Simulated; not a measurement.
# Ba on Pb(100): change of the work function, part 3 of 6

How does Ba on the top site change the work function of Pb(100) as the layer fills?

Plane-wave DFT, PBE, built-in PAW (the session's first sound run).

So far, work function, upper face (eV): step 2 (the clean slab) 3.74; step 3 (37 atoms, coverage 0.111 ML, cell 3x3) 2.29.

### 4. The covered slab, k-mesh 5×5×1, coverage 0.25 ML

System of this step: Ba/Pb(100). The cell holds 17 atoms: 16 Pb and 1 Ba. Cell: a = 7.000 Å, b = 7.000 Å, c = 29.337 Å, α = 90.0°, β = 90.0°, γ = 90.0°. Vacuum lies along c.

Another coverage, to see how the dipoles act on each other as their distance changes.

File input.yaml:

```yaml
crystal:
  lattice:
    - [7.0003571338, 0.0, 0.0]
    - [0.0, 7.0003571338, 0.0]
    - [0.0, 0.0, 29.3367246939]
  atoms:
    - { symbol: Pb, position: [0.25, 0.25, 0.3067827133] }
    - { symbol: Pb, position: [0.0, 0.0, 0.3911479594] }
    - { symbol: Pb, position: [0.25, 0.25, 0.4835395672] }
    - { symbol: Pb, position: [0.0, 0.0, 0.564010634] }
    - { symbol: Pb, position: [0.25, 0.75, 0.3067827133] }
    - { symbol: Pb, position: [0.0, 0.5, 0.3911479594] }
    - { symbol: Pb, position: [0.25, 0.75, 0.4835395672] }
    - { symbol: Pb, position: [0.0, 0.5, 0.564010634] }
    - { symbol: Pb, position: [0.75, 0.25, 0.3067827133] }
    - { symbol: Pb, position: [0.5, 0.0, 0.3911479594] }
    - { symbol: Pb, position: [0.75, 0.25, 0.4835395672] }
    - { symbol: Pb, position: [0.5, 0.0, 0.564010634] }
    - { symbol: Pb, position: [0.75, 0.75, 0.3067827133] }
    - { symbol: Pb, position: [0.5, 0.5, 0.3911479594] }
    - { symbol: Pb, position: [0.75, 0.75, 0.4835395672] }
    - { symbol: Pb, position: [0.5, 0.5, 0.564010634] }
    - { symbol: Ba, position: [0.0, 0.0, 0.6932172867] }
kpoints:
  mp_grid: { grid: [5, 5, 1] }
hamiltonian:
  xc: pbe
scf:
  occupations: { method: fermi_dirac, width: 0.1 }
  convergence: { dr2_threshold: 1.0e-08 }
efield:
  axis: 3
  dipole_correction: true
  ramp_position: 0.97
  ramp_width: 0.06
relax:
  f_tol: 0.02
  max_steps: 60
  constraints: [{ sites: [0, 1, 4, 5, 8, 9, 12, 13] }]
output:
  bader: true
  dos: { projected: true, e_range: [-8, 4] }
  write_potential: true
  write_density: true
  volumetric_format: npy
  elf: true
```

Run with:

```console
$ dft run input.yaml --threads 4 --pin off --max-ram 12288MiB --backend cpu --events-out ev --progress --plain --runs-dir out
```

Numbers of over 12 decimals in the logs are rounded to 6 here.

The log of the run:

```text
[...]
Crystal: 17 atoms, lattice volume = 1437.646 Å³
Basis set: ecut = 420 eV, 28183 PW (Γ), exchange–correlation on 96×96×400 points (8 copies of the dense FFT grid, shifted against one another)
Bands: 141, of which v1, the nominal top of the filled ones, is band 117 counted from 1 (116 counted from 0)
Symmetry: 8 space group operations
[...]
k-points: 6 of 25
[...]
SCF iter   1: F=—  HF=-196452.377848 eV  |F-HF|=—  |Δ(HF+E_count)|=         —  Δρ=1.17e-2  dr2=1.43e2  ethr=1.77e-3  p=0.882 e·Å  D=1.11e-1 V/Å  ΔV_dip=-3.26 eV  dr2_dipole=1.02e2  V_vac-E_F(+/−)=0.95/4.21 eV  ⟨swp⟩=13.3  Hψ=5010  notcnv=0
[...]
SCF iter  13: F=-196449.728344 eV  HF=-196449.728344 eV  |F-HF|=8.73e-11  |Δ(HF+E_count)|=   1.14e-8  Δρ=4.42e-7  dr2=7.72e-9  ethr=4.27e-12  p=0.313 e·Å  D=3.94e-2 V/Å  ΔV_dip=-1.15 eV  dr2_dipole=1.53e-9  V_vac-E_F(+/−)=2.64/3.79 eV  ⟨swp⟩=8.8  Hψ=6119  notcnv=0
SCF 1 converged in 13 iterations: F = -196449.728344 eV  dr2 = 7.72e-9
[...]
relax step   1: F+E_penalty+E_count = -196449.72834445 eV  Δ(F+E_penalty+E_count) = +0.000e0 eV  max|allowed force component| = 6.010e-1 eV/Å  Δτ_max = 0.0000 Å  (13 SCF iters, accepted)
[...]
SCF iter  10: F=-196449.836363 eV  HF=-196449.836363 eV  |F-HF|=4.66e-10  |Δ(HF+E_count)|=   5.01e-9  Δρ=1.44e-7  dr2=1.14e-9  ethr=4.27e-12  p=0.332 e·Å  D=4.17e-2 V/Å  ΔV_dip=-1.22 eV  dr2_dipole=1.75e-10  V_vac-E_F(+/−)=2.56/3.79 eV  ⟨swp⟩=7.7  Hψ=5209  notcnv=0
SCF 2 converged in 10 iterations: F = -196449.836363 eV  dr2 = 1.14e-9
[...]
relax step   2: F+E_penalty+E_count = -196449.83636267 eV  Δ(F+E_penalty+E_count) = -1.080e-1 eV  max|allowed force component| = 6.522e-1 eV/Å  Δτ_max = 0.1934 Å  (10 SCF iters, accepted)
SCF iter   1: F=—  HF=-196449.988096 eV  |F-HF|=—  |Δ(HF+E_count)|=         —  Δρ=1.06e-3  dr2=9.16e-2  ethr=1.06e-4  p=0.332 e·Å  D=4.17e-2 V/Å  ΔV_dip=-1.22 eV  dr2_dipole=1.18e-3  V_vac-E_F(+/−)=2.56/3.79 eV  ⟨swp⟩=9.7  Hψ=3033  notcnv=0
[...]
SCF iter  10: F=-196449.974857 eV  HF=-196449.974857 eV  |F-HF|=9.02e-10  |Δ(HF+E_count)|=   9.28e-9  Δρ=2.33e-7  dr2=2.17e-9  ethr=4.27e-12  p=0.360 e·Å  D=4.54e-2 V/Å  ΔV_dip=-1.33 eV  dr2_dipole=7.14e-11  V_vac-E_F(+/−)=2.45/3.78 eV  ⟨swp⟩=10.7  Hψ=5672  notcnv=0
SCF 3 converged in 10 iterations: F = -196449.974857 eV  dr2 = 2.17e-9
[...]
relax step   3: F+E_penalty+E_count = -196449.97485696 eV  Δ(F+E_penalty+E_count) = -1.385e-1 eV  max|allowed force component| = 4.871e-1 eV/Å  Δτ_max = 0.1950 Å  (10 SCF iters, accepted)
[...]
relax step   4: F+E_penalty+E_count = -196450.05374543 eV  Δ(F+E_penalty+E_count) = -7.889e-2 eV  max|allowed force component| = 2.201e-1 eV/Å  Δτ_max = 0.1949 Å  (10 SCF iters, accepted)
[...]
relax step   5: F+E_penalty+E_count = -196450.11199123 eV  Δ(F+E_penalty+E_count) = -5.825e-2 eV  max|allowed force component| = 2.219e-1 eV/Å  Δτ_max = 0.2000 Å  (10 SCF iters, accepted)
[...]
relax step   6: F+E_penalty+E_count = -196450.13921031 eV  Δ(F+E_penalty+E_count) = -2.722e-2 eV  max|allowed force component| = 8.659e-2 eV/Å  Δτ_max = 0.1920 Å  (9 SCF iters, accepted)
SCF iter   1: F=—  HF=-196450.141108 eV  |F-HF|=—  |Δ(HF+E_count)|=         —  Δρ=3.44e-4  dr2=1.28e-2  ethr=3.56e-5  p=0.461 e·Å  D=5.80e-2 V/Å  ΔV_dip=-1.70 eV  dr2_dipole=5.95e-3  V_vac-E_F(+/−)=2.04/3.75 eV  ⟨swp⟩=4.2  Hψ=2324  notcnv=0
[...]
SCF iter   9: F=-196450.140731 eV  HF=-196450.140731 eV  |F-HF|=7.51e-9  |Δ(HF+E_count)|=   2.91e-9  Δρ=2.33e-7  dr2=6.64e-9  ethr=4.27e-12  p=0.466 e·Å  D=5.86e-2 V/Å  ΔV_dip=-1.72 eV  dr2_dipole=3.13e-9  V_vac-E_F(+/−)=2.02/3.74 eV  ⟨swp⟩=9.5  Hψ=5519  notcnv=0
SCF 7 converged in 9 iterations: F = -196450.140731 eV  dr2 = 6.64e-9
relax step   7: F+E_penalty+E_count = -196450.14073058 eV  Δ(F+E_penalty+E_count) = -1.520e-3 eV  max|allowed force component| = 1.151e-2 eV/Å  Δτ_max = 0.0429 Å  (9 SCF iters, accepted)
[...]
WARN: The output density's exchange-correlation potential varies sharply where the density is thin. Do not read a vacuum level from v_tot or v_xc, or from such a field of the output density. On a cell that repeats whose density bears no net charge and no dipole along the vacuum's axis use v_es (v_loc + v_h of the components); under efield.dipole_correction with no amplitude use v_es + v_field, which holds any externa [...]
SCF converged after 9 iterations
Free energy (F): -196450.140731 eV
[...]
Internal energy: -196449.790250 eV  (E = F + TS)
E sigma→0 (E₀):  -196449.965490 eV
Entropy (-TS):   -0.350481 eV (-20.617 meV/atom)
Fermi energy:    2.251915 eV
Dipole field:    D = 0.058674 V/Å  (p = 0.466157 e·Å, saw-weighted, corrected)
Work function:   Φ+ = 2.0232 eV   Φ− = 3.7445 eV
[...]
--- Forces (eV/Å), atoms counted from 1 ---
  atom   1  Pb    -0.02479788    -0.02479788     0.18822035
  atom   2  Pb    -0.00000000     0.00000000    -0.16929400
  atom   3  Pb    -0.01150642    -0.01150642     0.00680546
  atom   4  Pb    -0.00000000     0.00000000     0.00454814
  atom   5  Pb    -0.02479788     0.02479788     0.18822035
  atom   6  Pb     0.00000000     0.00000000    -0.15580514
  atom   7  Pb    -0.01150642     0.01150642     0.00680546
  atom   8  Pb    -0.00000000     0.00000000     0.00611103
  atom   9  Pb     0.02479788    -0.02479788     0.18822035
  atom  10  Pb     0.00000000     0.00000000    -0.15580514
  atom  11  Pb     0.01150642    -0.01150642     0.00680546
  atom  12  Pb    -0.00000000     0.00000000     0.00611103
  atom  13  Pb     0.02479788     0.02479788     0.18822035
  atom  14  Pb     0.00000000     0.00000000    -0.30250634
  atom  15  Pb     0.01150642     0.01150642     0.00680546
  atom  16  Pb    -0.00000000     0.00000000    -0.00596928
  atom  17  Ba     0.00000000     0.00000000    -0.00752984
  max |Σ_I F_I| component: 3.63e-5 eV/Å
--- Band table (eV; the first three rows and the last of 6) ---
  k-point 0: bands = [... 113 lower, 1.1574, 1.9548, 1.9548, 2.3163, 2.5100, 2.5411, 3.0515, 3.0515, ... 20 higher]
  k-point 1: bands = [... 113 lower, 1.1930, 1.8364, 1.8964, 2.1370, 2.3842, 2.5282, 2.8161, 2.8342, ... 20 higher]
  k-point 2: bands = [... 113 lower, 1.3377, 1.7358, 2.2798, 2.5529, 2.6415, 2.7850, 2.8275, 2.9846, ... 20 higher]
  k-point 5: bands = [... 113 lower, 1.6351, 1.8357, 1.9734, 2.0603, 2.1062, 2.3445, 2.5294, 2.7630, ... 20 higher]
--- Relaxed structure (7 steps of the walk, 7 accepted, 0 SCFs on fresh bases) ---
  F+E_penalty+E_count = -196450.14073058 eV   max|allowed force component| = 1.151e-2 eV/Å
  atoms:
    - { symbol: Pb, position: [0.25, 0.25, 0.306783] }
    - { symbol: Pb, position: [0.0, 0.0, 0.391148] }
    - { symbol: Pb, position: [0.259305, 0.259305, 0.482447] }
    - { symbol: Pb, position: [0, 0.0, 0.549687] }
    - { symbol: Pb, position: [0.25, 0.75, 0.306783] }
    - { symbol: Pb, position: [0.0, 0.5, 0.391148] }
    - { symbol: Pb, position: [0.259305, 0.740695, 0.482447] }
    - { symbol: Pb, position: [0, 0.5, 0.570479] }
    - { symbol: Pb, position: [0.75, 0.25, 0.306783] }
    - { symbol: Pb, position: [0.5, 0.0, 0.391148] }
    - { symbol: Pb, position: [0.740695, 0.259305, 0.482447] }
    - { symbol: Pb, position: [0.5, 0.0, 0.570479] }
    - { symbol: Pb, position: [0.75, 0.75, 0.306783] }
    - { symbol: Pb, position: [0.5, 0.5, 0.391148] }
    - { symbol: Pb, position: [0.740695, 0.740695, 0.482447] }
    - { symbol: Pb, position: [0.5, 0.5, 0.569983] }
    - { symbol: Ba, position: [0, 0.0, 0.658509] }
--- Bader charges: 17 sites ---
  site symbol  charge [e]  shift [e]
     0     Pb      0.0030     0.0000
     1     Pb     -0.0101     0.0000
     2     Pb      0.0427     0.0000
     3     Pb     -0.3734     0.0000
     4     Pb      0.0030     0.0000
     5     Pb     -0.0180     0.0000
     6     Pb      0.0427     0.0000
     7     Pb     -0.2719     0.0000
     8     Pb      0.0030     0.0000
     9     Pb     -0.0180     0.0000
    10     Pb      0.0427     0.0000
    11     Pb     -0.2719     0.0000
    12     Pb      0.0030     0.0000
    13     Pb     -0.0128     0.0000
    14     Pb      0.0427     0.0000
    15     Pb     -0.0875     0.0000
    16     Ba      0.8809     0.0000
  estimated error of the sums over rays = 4.8e-4 e
```

Wall time 5.8 min (4 threads of Arm Neoverse V1, shared host); peak memory 4.3 GiB.

The steps of the relaxation:

| step | energy less that of the first step (eV) | largest force component (eV/Å) |
| --- | --- | --- |
| 1 | 0.0000 | 0.6010 |
| 2 | -0.1080 | 0.6522 |
| 3 | -0.2465 | 0.4871 |
| 4 | -0.3254 | 0.2201 |
| 5 | -0.3836 | 0.2219 |
| 6 | -0.4109 | 0.0866 |
| 7 | -0.4124 | 0.0115 |

Forces are held to the 8 operations that the run works with; a distortion that breaks them can't arise in this run.

The atoms that moved most (Å):

| atom | dx | dy | dz | length |
| --- | --- | --- | --- | --- |
| Ba17 | 0.000 | 0.000 | -1.018 | 1.018 |
| Pb4 | 0.000 | 0.000 | -0.420 | 0.420 |
| Pb12 | 0.000 | 0.000 | 0.190 | 0.190 |
| Pb8 | 0.000 | 0.000 | 0.190 | 0.190 |
| Pb16 | 0.000 | 0.000 | 0.175 | 0.175 |
| Pb15 | -0.065 | -0.065 | -0.032 | 0.098 |
| Pb7 | 0.065 | -0.065 | -0.032 | 0.098 |
| Pb11 | -0.065 | 0.065 | -0.032 | 0.098 |

The relaxed structure:

```
Pb Ba
1.0
     7.00036    0.00000    0.00000
     0.00000    7.00036    0.00000
     0.00000    0.00000   29.33672
Pb Ba
16 1
Direct
  0.25000 0.25000 0.30678
  0.00000 0.00000 0.39115
  0.25931 0.25931 0.48245
  0.00000 0.00000 0.54969
  0.25000 0.75000 0.30678
  0.00000 0.50000 0.39115
  0.25931 0.74069 0.48245
  0.00000 0.50000 0.57048
  0.75000 0.25000 0.30678
  0.50000 0.00000 0.39115
  0.74069 0.25931 0.48245
  0.50000 0.00000 0.57048
  0.75000 0.75000 0.30678
  0.50000 0.50000 0.39115
  0.74069 0.74069 0.48245
  0.50000 0.50000 0.56998
  0.00000 0.00000 0.65851
```

This step gave:

| Item | Value |
| --- | --- |
| energy at zero smearing | -196449.9655 eV |
| work function, upper face | 2.023 eV |
| work function, lower face | 3.745 eV |
| dipole along the normal | 0.4662 e·Å |
| step between the vacuum levels | -1.721 eV |

The density of states has structure finer than the step of the table below, so its rows give means over 0.25 eV, whole bins alone (the curve runs from -8 to 1.98 eV). Peaks (eV: height): -7.580: 31.3, -7.460: 29.7, -0.420: 51.4, 0.780: 45.5, 1.050: 44.8, 1.260: 43.9, 1.590: 29.7.

Density of states against energy, zero at the Fermi level; means over each step:

| energy (eV) | density of states (states/eV a cell) |
| --- | --- |
| -7.75 | 10.5 |
| -7.50 | 14.7 |
| -7.25 | 11.8 |
| -7.00 | 9.31 |
| -6.75 | 8.04 |
| -6.50 | 0.501 |
| -6.25 | 0 |
| -6.00 | 0 |
| -5.75 | 0 |
| -5.50 | 0 |
| -5.25 | 0 |
| -5.00 | 0 |
| -4.75 | 0 |
| -4.50 | 0 |
| -4.25 | 0 |
| -4.00 | 0 |
| -3.75 | 0 |
| -3.50 | 2.24 |
| -3.25 | 4.75 |
| -3.00 | 6.53 |
| -2.75 | 5.78 |
| -2.50 | 11.4 |
| -2.25 | 15.4 |
| -2.00 | 14.0 |
| -1.75 | 12.6 |
| -1.50 | 9.37 |
| -1.25 | 9.37 |
| -1.00 | 12.5 |
| -0.75 | 7.42 |
| -0.50 | 10.2 |
| -0.25 | 8.93 |
| 0.00 | 10.8 |
| 0.25 | 12.6 |
| 0.50 | 12.0 |
| 0.75 | 24.4 |
| 1.00 | 19.4 |
| 1.25 | 18.6 |
| 1.50 | 19.8 |
| 1.75 | 16.9 |

Projected DOS per atom over height of the atomic layer and energy from the Fermi level. Layers: Pb4 Pb4 Pb4 Pb Pb3 Ba from below.

Ten even steps from '0' (0.00 states/eV) to '9' (1.22 states/eV), each cell a mean:
```
665341
544341
946583
434469
434587
421332
643663
543551
766670
578861
134420
123320
000000
000000
000000
000000
000000
000000
000000
444730
576360
754470
```
Columns: height of the atomic layer (Å) from 9 to 19.3 (not evenly spaced); rows upwards: energy from the Fermi level (eV) from -7.96 to 1.95.

ELF in the ca plane at fractional y = 0.000, with atoms of Pb and Ba within 0.2 Å of it. It is the smooth field of the valence electrons, not physical close to the nuclei.

Ten even steps from '0' (0.00) to '9' (0.86), each cell a mean:
```
34310144310123430024434972179731123443210000
33433444211123443344532799899521123433210000
23344443211123334444421479986311123332110000
22333332111122333333321124542101123322100000
22222221111122222222332101100001222211000000
22333332111112222333443211000011222110000000
23344443211111233444444432111111111000000000
23433444211112234433445443222111110000000000
34310144311112334200345543222111100000000000
34300044311112334100245543222111100000000000
34421244311112334311345543222211100000000000
23444443211111233444445432211111111000000000
23334332211112223334444321100111211100000000
22222222111122222233333110000001222211000000
22222222111122223333321112221001223221100000
23334432111122333444421257874101123332100000
23444444211123344444432699998411123432210000
34421244311123431134533895599731123443210000
34300044310124420014434960069831123443210000
```
Columns run along c (16.0 Å, from fractional 0.34 to 0.89 of the cell), rows up along a (7.0 Å). Atoms in or near the plane, at fractional coordinates: Pb at (0.39, 0.00), Pb at (0.55, 0.00), Pb at (0.39, 0.50), Pb at (0.57, 0.50), Ba at (0.66, 0.00).

Electrostatic potential energy in the ca plane at fractional y = 0.000, with atoms of Pb and Ba within 0.2 Å of it. With pseudopotentials it is smooth inside the atoms' cores, unlike the true potential.

Ten even steps from '0' (-40 eV) to '9' (5 eV), each cell a mean:
```
96012017999998501202787300003789999999999999
98400158999999730016898520025889999999999999
99865689999999975578999764467899999999999999
99998999999999999999999987788999999999999999
99999999999999999999999999999999999999999999
99998999999999999989999999999999999999999999
99765689999999998755799999999999999999999999
98300158999999996100279999999999999999999999
96012017999999983022048999999999999999999999
95024117999999982033038999999999999999999999
97201038999999984000069999999999999999999999
98632379999999998422589999999999999999999999
99887899999999999878899999999999999999999999
99999999999999999999999999999999999999999999
99999999999999999999999988889999999999999999
99887899999999988789999876678899999999999999
98631379999999852247998642246899999999999999
97101038999999610104887410014789999999999999
95024117999998403412787300003789999999999999
```
Columns run along c (16.0 Å, from fractional 0.34 to 0.89 of the cell; values clipped at the 3rd and 97th percentile), rows up along a (7.0 Å). Atoms in or near the plane, at fractional coordinates: Pb at (0.39, 0.00), Pb at (0.55, 0.00), Pb at (0.39, 0.50), Pb at (0.57, 0.50), Ba at (0.66, 0.00).

Valence density in the ca plane at fractional y = 0.000, with atoms of Pb and Ba within 0.2 Å of it. It is the smooth field of the valence electrons, not physical close to the nuclei.

Ten steps, logarithmic in the rise over the least value, from '0' (0.00 × 1e0 e/Å³) to '9' (9.23 × 1e0 e/Å³), each cell a mean:
```
24689863110012479985323554455310000000000000
13567642110112357764222455554200000000000000
12344421111111234432211234432100000000000000
11122211111111122221111112211000000000000000
11111111111111111111110000000000000000000000
11222211111111111222211000000000000000000000
12344431111111112344321000000000000000000000
13567642110011124677532100000000000000000000
24689863110001125899742100000000000000000000
24799863210001135899752100000000000000000000
23678753110001124788642100000000000000000000
12456532111111123455431000000000000000000000
11233321111111112233211000000000000000000000
11112111111111111111110000000000000000000000
11112111111111111211110011110000000000000000
11233321111111223332111123321000000000000000
12456532111112345653211345543100000000000000
23688753110112468875322455554210000000000000
24799863110012479986323554355310000000000000
```
Columns run along c (16.0 Å, from fractional 0.34 to 0.89 of the cell), rows up along a (7.0 Å). Atoms in or near the plane, at fractional coordinates: Pb at (0.39, 0.00), Pb at (0.55, 0.00), Pb at (0.39, 0.50), Pb at (0.57, 0.50), Ba at (0.66, 0.00).

The relaxation took 7 steps and lowered the energy by 0.41 eV; the largest force on the free atoms ends at 0.012 eV/Å.

By hand: a sheet of dipoles makes a step −p/(ε₀A) in the electron's potential. With e/ε₀ = 180.95 V·Å, p = 0.4662 e·Å and A = 49.01 Å², that is −180.95 × (0.4662) / 49.01 = -1.721 eV, and the two vacuum levels of the run differ by -1.721 eV.

The covered face has 2.02 eV, -1.72 eV against the clean one; the bare back face has moved by +0.02 eV, a measure of how thin the slab is.

[end of part 3 of 6]

[Logs are printed without paths, hosts, clocks, repeated set-up lines and the standing remarks that a program may print on its own settings, such as how far it seeks lower states.]

[Hosts, paths, dates, database ids (printed as entryN), source tags and the programs' standing remarks are cut or masked in the printed files.]

[Maps of the electrostatic potential energy from the program leave out the sawtooth potential of an applied field or a dipole correction, so their vacuum need not be flat; planar profiles and work functions include it.]

[The density of states shown here was stored with 400 of the rows of the run's finer table, so its peaks can read low, often by over a quarter, or be missed, and its means over a window can be off by a tenth or more.]
